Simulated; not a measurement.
# Scatterers in a linear Tc chain

Wanted: T(E), conductance and thermopower of the chain with each of a few defects.

Program: an electronic-structure code. Level of theory: DFT PBE, plane waves, PAW; relaxation of a chain's period, in the first sound run; inputs show where later runs differ. Results are calculated unless marked as measured.

### Step 1. The structure

The cell holds 1 atom: 1 Tc. Cell: a = 7.500 Å, b = 7.500 Å, c = 2.734 Å, α = 90.0°, β = 90.0°, γ = 90.0°. Vacuum lies along a and b. The structure's axis is c.

### Step 2. Relaxing the period

Band widths follow the bond lengths, so the chain is relaxed first. The atoms and the third cell vector are free; the box across stays fixed as vacuum. Moments are seeded so that a magnetic state can form if it lies lower. A Fermi-Dirac smearing is set since the result may be a metal. The pressure printed is a third of the stress's trace over the whole box, vacuum included; only the stress along the axis is relaxed.

The input, input.yaml:

```yaml
crystal:
  lattice:
    - [7.5, 0.0, 0.0]
    - [0.0, 7.5, 0.0]
    - [0.0, 0.0, 2.7342]
  atoms:
    - { symbol: Tc, position: [0.5, 0.5, 0.0], spin: 2.0 }
magnetization:
  spin_polarized: true
kpoints:
  mp_grid: { grid: [1, 1, 30] }
scf:
  occupations: { method: fermi_dirac, width: 0.05 }
hamiltonian:
  xc: pbe
relax:
  cell: { fix: [a, b, alpha, beta, gamma] }
  max_steps: 60
```

Command:

```
dft run input.yaml --threads 4 --pin off --max-ram 8192MiB --backend cpu --events-out ev --progress --plain --runs-dir out
```

Numbers of over 12 decimals in the logs are rounded to 6 here.

The program printed:

```text
Engine: dft, aarch64-unknown-linux-gnu
Pseudopotentials: kind: paw
Pseudopotential: Tc, paw, valence charge 15, recommended cutoff 500 eV (normal), Tc.paw
Functional definition: PBE
  parameter kappa = 0.804
  parameter beta = 0.066725
  exchange = pbe_x(kappa = kappa, mu = beta*pi^2/3)
  correlation = pbe_c(beta = beta)
Crystal: 1 atoms, lattice volume = 153.799 Å³
Basis set: ecut = 500 eV, 3865 PW (Γ), exchange–correlation on 120×120×40 points (8 copies of the dense FFT grid, shifted against one another)
Bands: 13, of which v1, the nominal top of the filled ones, is band 8 counted from 1 (7 counted from 0)
Symmetry: 16 space group operations
Space group: P4/mmm (ITA 123), of the structure as read, at distance tolerance 5.4e-5 Å
Magnetic group: BNS 123.339 (UNI 999), of the structure as read, at distance tolerance 5.4e-5 Å
k-points: 16 of 30
Non-local potential: Tc, projectors of the file, l = 0: 3, l = 1: 3, l = 2: 2, l = 3: 2
PAW form: soft (Blöchl's): semilocal exchange-correlation on the pseudo side does not see the compensation charge
PAW one-centre angular grid: Tc, 590 points (default); XC on 64 Gauss nodes
Initial density: superposition of atomic densities (neutral atoms: chi_scale 0, normalization atom)
Starting moments: Σ|m| = 2 μB on 1 of 1 site
Initial wavefunctions: pseudopotential atomic-orbital guess
Functional: x = pbe(κ = 0.804, μ = 0.219515), c = pbe(β = 0.066725)
SCF iter   1: F=—  HF=-5392.503213 eV  |F-HF|=—  |Δ(HF+E_count)|=         —  Δρ=1.87e-2 (↑1.80e-2 ↓1.87e-2)  dr2=1.32e0  dr2_m=3.32e-1  M=2.543 μB ∫|m|=2.543 μB  β_m=0.30  ethr=3.10e-3  ⟨swp⟩=5.4  Hψ=2221  notcnv=0
Mixer restart at iter 1: flushing history
preconditioner: auto → LDOS  [metal: Δε(μ)=0.048 eV  Ē_g=4.677 eV  σ=0.050 eV  W_gap=0.23  n_scr=12 (ndim 8)  ℏωp=7.9 eV  f_vac=0.616  D(μ)=4.49/eV (n_scr^D=20)]
spin=Collinear: LDOS preconditioning applied to the charge; magnetization (m = ρ↑ − ρ↓) channel mixes plain (no charge-response kernel on spin).
SCF iter   2: F=—  HF=-5392.638199 eV  |F-HF|=—  |Δ(HF+E_count)|=   1.35e-1  Δρ=1.34e-2 (↑1.32e-2 ↓1.34e-2)  dr2=6.84e-1  dr2_m=1.81e-1  M=2.677 μB ∫|m|=2.677 μB  β_m=0.65  ethr=3.10e-3  ⟨swp⟩=2.2  Hψ=845  notcnv=0  defer=2
SCF iter   3: F=—  HF=-5392.862804 eV  |F-HF|=—  |Δ(HF+E_count)|=   2.25e-1  Δρ=5.85e-3 (↑5.85e-3 ↓5.17e-3)  dr2=5.83e-2  dr2_m=3.42e-2  M=3.222 μB ∫|m|=3.222 μB  β_m=0.82  ethr=3.10e-3  ⟨swp⟩=3.1  Hψ=814  notcnv=0  defer=2
SCF iter   4: F=—  HF=-5392.981333 eV  |F-HF|=—  |Δ(HF+E_count)|=         —  Δρ=4.99e-3 (↑4.99e-3 ↓4.05e-3)  dr2=1.52e-2  dr2_m=2.53e-2  M=3.696 μB ∫|m|=3.696 μB  β_m=0.82  ethr=3.88e-4  ⟨swp⟩=3.2  Hψ=1046  notcnv=0  defer=4
Mixer restart at iter 4: flushing history
SCF iter   5: F=—  HF=-5392.981420 eV  |F-HF|=—  |Δ(HF+E_count)|=   8.69e-5  Δρ=1.87e-3 (↑1.87e-3 ↓1.24e-3)  dr2=2.52e-3  dr2_m=3.16e-3  M=3.744 μB ∫|m|=3.744 μB  β_m=0.91  ethr=1.02e-4  ⟨swp⟩=2.1  Hψ=765  notcnv=0  defer=5
SCF iter   6: F=—  HF=-5392.981896 eV  |F-HF|=—  |Δ(HF+E_count)|=   4.76e-4  Δρ=5.56e-4 (↑5.56e-4 ↓2.54e-4)  dr2=6.67e-4  dr2_m=1.64e-4  M=3.787 μB ∫|m|=3.787 μB  β_m=0.91  ethr=1.68e-5  ⟨swp⟩=2.5  Hψ=721  notcnv=0  defer=5
SCF iter   7: F=—  HF=-5392.981859 eV  |F-HF|=—  |Δ(HF+E_count)|=   3.69e-5  Δρ=1.41e-4 (↑1.41e-4 ↓1.24e-4)  dr2=2.55e-5  dr2_m=1.62e-5  M=3.790 μB ∫|m|=3.790 μB  β_m=0.95  ethr=4.45e-6  ⟨swp⟩=2.6  Hψ=770  notcnv=0  defer=5
SCF iter   8: F=—  HF=-5392.981872 eV  |F-HF|=—  |Δ(HF+E_count)|=   1.33e-5  Δρ=3.01e-5 (↑2.63e-5 ↓3.01e-5)  dr2=3.32e-6  dr2_m=9.36e-8  M=3.790 μB ∫|m|=3.790 μB  β_m=0.96  ethr=1.70e-7  ⟨swp⟩=2.5  Hψ=771  notcnv=0  defer=5
SCF iter   9: F=—  HF=-5392.981874 eV  |F-HF|=—  |Δ(HF+E_count)|=   1.68e-6  Δρ=4.33e-6 (↑4.33e-6 ↓4.16e-6)  dr2=9.05e-8  dr2_m=1.93e-9  M=3.790 μB ∫|m|=3.790 μB  β_m=0.98  ethr=2.21e-8  ⟨swp⟩=2.2  Hψ=666  notcnv=0  defer=5
SCF iter  10: F=-5392.981874 eV  HF=-5392.981874 eV  |F-HF|=5.59e-9  |Δ(HF+E_count)|=   7.83e-8  Δρ=8.30e-7 (↑8.30e-7 ↓7.34e-7)  dr2=1.02e-9  dr2_m=3.45e-10  M=3.790 μB ∫|m|=3.790 μB  ethr=6.04e-10  ⟨swp⟩=2.2  Hψ=1354  notcnv=0
SCF 1 converged in 10 iterations: F = -5392.981874 eV  dr2 = 1.02e-9
  greatest PAW one-centre occupation: 0.989 electrons in one spin orbital (limit 2), on the Tc atom at site 0 (counted from 0), in its partial waves of l = 0
relax step   1: F+E_penalty+E_count = -5392.98187421 eV  Δ(F+E_penalty+E_count) = +0.000e0 eV  max|allowed force component| = 0.000e0 eV/Å  Δτ_max = 0.0000 Å  P = -1.375 GPa  Ω = 153.799 Å³  fix = [a, b, alpha, beta, gamma]  reactions: a -0.162, b -0.162 GPa  (10 SCF iters, dr2 threshold 1.00e-7 eV, accepted)
Crystal: 1 atoms, lattice volume = 146.301 Å³
Basis set: ecut = 500 eV, 3745 PW (Γ), exchange–correlation on 120×120×40 points (8 copies of the dense FFT grid, shifted against one another)
Initial density: handed on by an earlier stage of this run
Starting moments: Σ|m| = 2 μB on 1 of 1 site; this step starts from the density that it was given
Initial wavefunctions: those handed on with the density
iter 1 solved again at ethr=9.85e-5 eV; its pass at ethr=3.10e-3 eV (dr2=1.48e-2 eV) is discarded
SCF iter   1: F=—  HF=-5393.183452 eV  |F-HF|=—  |Δ(HF+E_count)|=         —  Δρ=6.93e-3 (↑6.93e-3 ↓4.85e-3)  dr2=1.56e-2  dr2_m=4.16e-2  M=3.401 μB ∫|m|=3.401 μB  β_m=0.30  ethr=9.85e-5  ⟨swp⟩=1.0  Hψ=2904  notcnv=0
preconditioner: auto → LDOS  [metal: Δε(μ)=0.011 eV  Ē_g=5.028 eV  σ=0.050 eV  W_gap=0.05  n_scr=12 (ndim 8)  ℏωp=8.1 eV  f_vac=0.658  D(μ)=2.48/eV (n_scr^D=12)]
spin=Collinear: LDOS preconditioning applied to the charge; magnetization (m = ρ↑ − ρ↓) channel mixes plain (no charge-response kernel on spin).
SCF iter   2: F=—  HF=-5393.175071 eV  |F-HF|=—  |Δ(HF+E_count)|=   8.38e-3  Δρ=4.94e-3 (↑4.94e-3 ↓3.61e-3)  dr2=6.89e-3  dr2_m=2.21e-2  M=3.386 μB ∫|m|=3.386 μB  β_m=0.65  ethr=9.85e-5  ⟨swp⟩=2.1  Hψ=530  notcnv=0
SCF iter   3: F=—  HF=-5393.168501 eV  |F-HF|=—  |Δ(HF+E_count)|=   6.57e-3  Δρ=6.81e-4 (↑6.81e-4 ↓5.22e-4)  dr2=1.74e-4  dr2_m=4.15e-4  M=3.321 μB ∫|m|=3.322 μB  β_m=0.76  ethr=4.59e-5  ⟨swp⟩=2.5  Hψ=811  notcnv=0
SCF iter   4: F=—  HF=-5393.168884 eV  |F-HF|=—  |Δ(HF+E_count)|=   3.82e-4  Δρ=1.62e-4 (↑1.62e-4 ↓1.30e-4)  dr2=2.03e-5  dr2_m=2.11e-5  M=3.300 μB ∫|m|=3.300 μB  β_m=0.88  ethr=1.16e-6  ⟨swp⟩=2.8  Hψ=818  notcnv=0
SCF iter   5: F=—  HF=-5393.168969 eV  |F-HF|=—  |Δ(HF+E_count)|=   8.49e-5  Δρ=4.19e-5 (↑4.19e-5 ↓2.56e-5)  dr2=3.10e-6  dr2_m=1.35e-6  M=3.287 μB ∫|m|=3.287 μB  β_m=0.94  ethr=1.35e-7  ⟨swp⟩=2.4  Hψ=749  notcnv=0
[...]
relax step   5: F+E_penalty+E_count = -5393.75779309 eV  Δ(F+E_penalty+E_count) = -1.870e-1 eV  max|allowed force component| = 0.000e0 eV/Å  Δτ_max = 0.0000 Å  P = -0.800 GPa  Ω = 123.808 Å³  energy of the carried Pulay correction = +2.620e-4 eV  fix = [a, b, alpha, beta, gamma]  reactions: a -0.237, b -0.237 GPa  (12 SCF iters, dr2 threshold 1.00e-7 eV, accepted)
[...]
relax step   6: F+E_penalty+E_count = -5393.64257566 eV  Δ(F+E_penalty+E_count) = +1.152e-1 eV  max|allowed force component| = 0.000e0 eV/Å  Δτ_max = 0.0000 Å  P = +2.434 GPa  Ω = 116.450 Å³  energy of the carried Pulay correction = +3.301e-4 eV  fix = [a, b, alpha, beta, gamma]  (8 SCF iters, dr2 threshold 1.00e-7 eV, rejected (line search))
[...]
relax step   7: F+E_penalty+E_count = -5393.76848674 eV  Δ(F+E_penalty+E_count) = -1.069e-2 eV  max|allowed force component| = 0.000e0 eV/Å  Δτ_max = 0.0000 Å  P = -0.287 GPa  Ω = 122.347 Å³  energy of the carried Pulay correction = +2.753e-4 eV  fix = [a, b, alpha, beta, gamma]  reactions: a -0.239, b -0.239 GPa  (10 SCF iters, accepted)
[...]
relax step   8: F+E_penalty+E_count = -5393.76889712 eV  Δ(F+E_penalty+E_count) = -4.104e-4 eV  max|allowed force component| = 0.000e0 eV/Å  Δτ_max = 0.0000 Å  P = -0.150 GPa  Ω = 121.983 Å³  energy of the carried Pulay correction = +2.787e-4 eV  fix = [a, b, alpha, beta, gamma]  reactions: a -0.239, b -0.239 GPa  (7 SCF iters, dr2 threshold 1.00e-7 eV, accepted)
Basis set: ecut = 500 eV, 3055 PW (Γ), exchange–correlation on 120×120×32 points (8 copies of the dense FFT grid, shifted against one another)
Initial wavefunctions: pseudopotential atomic-orbital guess (no wavefunctions were taken with the density)
iter 1 solved again at ethr=1.52e-7 eV; its pass at ethr=3.10e-3 eV (dr2=2.29e-5 eV) is discarded
SCF iter   1: F=—  HF=-5393.768488 eV  |F-HF|=—  |Δ(HF+E_count)|=         —  Δρ=5.55e-5 (↑5.54e-5 ↓5.55e-5)  dr2=3.67e-6  dr2_m=1.28e-11  M=0.000 μB ∫|m|=0.000 μB  β_m=0.65  ethr=1.52e-7  ⟨swp⟩=3.6  Hψ=3640  notcnv=0
preconditioner: auto → Resta (q_TF=auto, 1.924 Å⁻¹)  ε∞=2.9  [insulator: Δε(μ)=0.217 eV  Ē_g=6.377 eV  σ=0.050 eV  W_gap=0.73  n_scr=20 (ndim 8)  ℏωp=8.9 eV  f_vac=0.660  D(μ)=1.50/eV (n_scr^D=8)  ε∞_Penn≈2.9  vacuum switching on, ρ_ref=2.9e-3 e/Å³]
spin=Collinear: Resta preconditioning applied to the charge; magnetization (m = ρ↑ − ρ↓) channel mixes plain (no charge-response kernel on spin).
SCF iter   2: F=—  HF=-5393.768491 eV  |F-HF|=—  |Δ(HF+E_count)|=   2.98e-6  Δρ=2.11e-5 (↑2.11e-5 ↓2.10e-5)  dr2=5.03e-7  dr2_m=6.50e-12  M=0.000 μB ∫|m|=0.000 μB  β_m=0.45  ethr=2.44e-8  ⟨swp⟩=2.9  Hψ=664  notcnv=0
SCF iter   3: F=—  HF=-5393.768493 eV  |F-HF|=—  |Δ(HF+E_count)|=   2.25e-6  Δρ=1.43e-5 (↑1.43e-5 ↓1.43e-5)  dr2=1.94e-7  dr2_m=4.51e-12  M=0.000 μB ∫|m|=0.000 μB  β_m=0.72  ethr=3.36e-9  ⟨swp⟩=2.4  Hψ=572  notcnv=0
SCF iter   4: F=—  HF=-5393.768496 eV  |F-HF|=—  |Δ(HF+E_count)|=   2.50e-6  Δρ=3.99e-6 (↑3.99e-6 ↓3.95e-6)  dr2=9.53e-8  dr2_m=1.15e-12  M=0.000 μB ∫|m|=0.000 μB  β_m=0.86  ethr=1.29e-9  ⟨swp⟩=2.7  Hψ=649  notcnv=0
SCF iter   5: F=—  HF=-5393.768496 eV  |F-HF|=—  |Δ(HF+E_count)|=   3.08e-7  Δρ=7.29e-7 (↑7.22e-7 ↓7.29e-7)  dr2=2.77e-9  dr2_m=1.71e-13  M=0.000 μB ∫|m|=0.000 μB  β_m=0.93  ethr=6.36e-10  ⟨swp⟩=2.1  Hψ=632  notcnv=0
SCF iter   6: F=—  HF=-5393.768496 eV  |F-HF|=—  |Δ(HF+E_count)|=   1.21e-8  Δρ=1.03e-7 (↑9.95e-8 ↓1.03e-7)  dr2=5.34e-11  dr2_m=1.70e-14  M=0.000 μB ∫|m|=0.000 μB  β_m=0.97  ethr=1.85e-11  ⟨swp⟩=2.0  Hψ=614  notcnv=0
SCF iter   7: F=—  HF=-5393.768496 eV  |F-HF|=—  |Δ(HF+E_count)|=   1.20e-7  Δρ=6.36e-8 (↑6.36e-8 ↓6.36e-8)  dr2=8.00e-12  dr2_m=1.64e-15  M=0.000 μB ∫|m|=0.000 μB  β_m=0.89  ethr=1.00e-12  ⟨swp⟩=2.6  Hψ=662  notcnv=0
SCF iter   8: F=—  HF=-5393.768496 eV  |F-HF|=—  |Δ(HF+E_count)|=  5.46e-12  Δρ=2.55e-8 (↑2.55e-8 ↓2.50e-8)  dr2=1.35e-12  dr2_m=6.13e-16  M=0.000 μB ∫|m|=0.000 μB  β_m=0.95  ethr=1.00e-12  ⟨swp⟩=1.0  Hψ=416  notcnv=0
SCF iter   9: F=-5393.768496 eV  HF=-5393.768496 eV  |F-HF|=9.09e-13  |Δ(HF+E_count)|=  1.18e-11  Δρ=6.07e-9 (↑6.07e-9 ↓5.91e-9)  dr2=2.61e-13  dr2_m=2.53e-17  M=0.000 μB ∫|m|=0.000 μB  ethr=1.00e-12  ⟨swp⟩=4.1  Hψ=1558  notcnv=0
the starting moments were not kept: the SCF closed with an absolute magnetisation of 1.1e-8 μB, where they sum to 2 μB in size (1 site). That is at most 0.1 of that sum. Measured as dr2_m measures the in/out step, that magnetisation stands 5.3e-17 eV from none, at or under the dr2_threshold of 1.0e-11 eV: it is no larger than a step whose dr2_m would equal this threshold.
SCF 9 converged in 9 iterations: F = -5393.768496 eV  dr2 = 2.61e-13
relax step   9: F+E_penalty+E_count = -5393.76849589 eV  Δ(F+E_penalty+E_count) = +4.012e-4 eV  max|allowed force component| = 0.000e0 eV/Å  Δτ_max = 0.0000 Å  P = -0.149 GPa  Ω = 121.983 Å³  fix = [a, b, alpha, beta, gamma]  reactions: a -0.238, b -0.238 GPa  stress off target by 3.04e-2 GPa on what of the cell is left free  SCF on the basis re-selected at this cell (its energy is not comparable with the rows above)  (9 SCF iters)
basis re-selected at this cell: Δ(F+E_penalty+E_count) = +4.012e-4 eV, ΔP = +0.001 GPa vs the last step (what re-selecting the basis moved, of the pressure what is left beyond the Pulay correction that the steps carried, after the strain that the cell walked since its last selection, with what the two solves' SCF thresholds leave and, on support functions, any second-order correction that the steps lacked; it is no measure of the basis error at this ecutwfc). The dense FFT grid was sized anew with the basis: this SCF ran on 60×60×16 points, the steps before it on 60×60×20, so part of this shift can come from that change (see relax.cell in the input reference). [rest of the remark cut]
SCF converged after 9 iterations
Magnetization: 0.0000 μB (7.5000 up, 7.5000 down)
Absolute magnetization: 0.0000 μB (∫|ρ↑−ρ↓|, with the PAW one-centre terms)
Spin contamination: 0.0000 ħ² per cell (⟨S²⟩ above its minimum at these occupations)
Per-site moments (μB) at R_I (Å): [(7.041380372937136e-9, 0.894539)]
Free energy (F): -5393.768496 eV
Harris-Foulkes:  -5393.768496 eV  (|F-HF|=9.09e-13)
Internal energy: -5393.755584 eV  (E = F + TS)
E sigma→0 (E₀):  -5393.762040 eV
Entropy (-TS):   -0.012912 eV (-12.912 meV/atom)
Fermi energy:    -1.607522 eV
--- Per-component energies (eV) ---
  E_band       = -403.009602
  E_kinetic    = 627.336417
  E_local      = -4125.081463  (includes V_loc(G=0)·N_el)
  E_nonlocal   = 286.942948
  E_hartree    = 1609.370681
  E_xc         = -236.427212
  E_vxc        = -290.621785  (∫ρ·V_xc dr)
  E_paw        = -3278.554655  (= ΣΔE_a)
  E_vpaw       = -120.327090  (= ΣTr[D̂ρ^β])
  E_aug_tail   = -0.000029  (compensation charges beyond the density's cutoff)
  E_ewald      = -277.342272
  E_smearing   = -0.012912  (= −TS)
  E_closure    = 0.000000  (closes the sum)
  Σ components = -5393.768496   (vs F -5393.768496, Δ=0.00e0)
--- Forces (eV/Å), atoms counted from 1 ---
  atom   1  Tc     0.00000000    -0.00000000     0.00000000
  max |Σ_I F_I| component: 6.31e-29 eV/Å
--- Stress (GPa, compression-positive) ---
       -0.238345       0.000000       0.000000
        0.000000      -0.238345       0.000000
        0.000000       0.000000       0.030437
  P = ⅓ Tr σ = -0.1488 GPa (-1.488 kbar)
--- Relaxed structure (8 steps of the walk, 7 accepted, 1 SCFs on fresh bases) ---
  F+E_penalty+E_count = -5393.76849589 eV   max|allowed force component| = 0.000e0 eV/Å   (the final SCF, on the basis selected at the relaxed cell)
  cell:  # Å, volume = 121.9826 Å³
    - [7.5, 0.0, 0.0]
    - [0.0, 7.5, 0.0]
    - [0.0, 0.0, 2.168580]
  atoms:
    - { symbol: Tc, position: [0.5, 0.5, 0.0] }
```

The job ended after 15 s (4 threads of Arm Neoverse V2, shared host; peak memory 0.53 GiB).

The steps of the relaxation:

```
step  energy less that of the first step (eV)  largest force component (eV/Å)  pressure (GPa)  volume (Å³)
   1                                   0.0000                          0.0000           -1.38       153.80
   2                                  -0.1871                          0.0000           -1.55       146.30
   3                                  -0.4016                          0.0000           -1.65       138.80
   4                                  -0.5889                          0.0000           -1.09       131.31
   5                                  -0.7759                          0.0000           -0.80       123.81
   6                                  -0.6607                          0.0000            2.43       116.45
   7                                  -0.7866                          0.0000           -0.29       122.35
   8                                  -0.7870                          0.0000           -0.15       121.98
  9*                                  -0.7866                          0.0000           -0.15       121.98
```

Relaxation steps marked * repeat the geometry before them on a plane-wave basis chosen anew for their cell, so energy and pressure can jump there. Relaxation step 6 was tried and not accepted.

```
cell as run  before  after   change
      c (Å)   2.734  2.169  -20.7 %
```

Final coordinates:

```xyz
1
Lattice="7.5000 0.0000 0.0000 0.0000 7.5000 0.0000 0.0000 0.0000 2.1686" Properties=species:S:1:pos:R:3
Tc    3.7500    3.7500    0.0000
```

This step gave:

```
energy at zero smearing    : -5393.7620 eV
cell length along the wire : 2.169 Å
```

The cell's length comes to 2.169 Å with no moment. That is -21 % against the start, more than a small adjustment.

The cell shrank by 20.7 % in its periodic edges.

(Part 1 of 5 ends here.)

[Logs are printed without paths, hosts, clocks, repeated set-up lines and the standing remarks that a program may print on its own settings, such as how far it seeks lower states.]

[Hosts, paths, dates, database ids (printed as entryN), source tags and the programs' standing remarks are cut or masked in the printed files.]
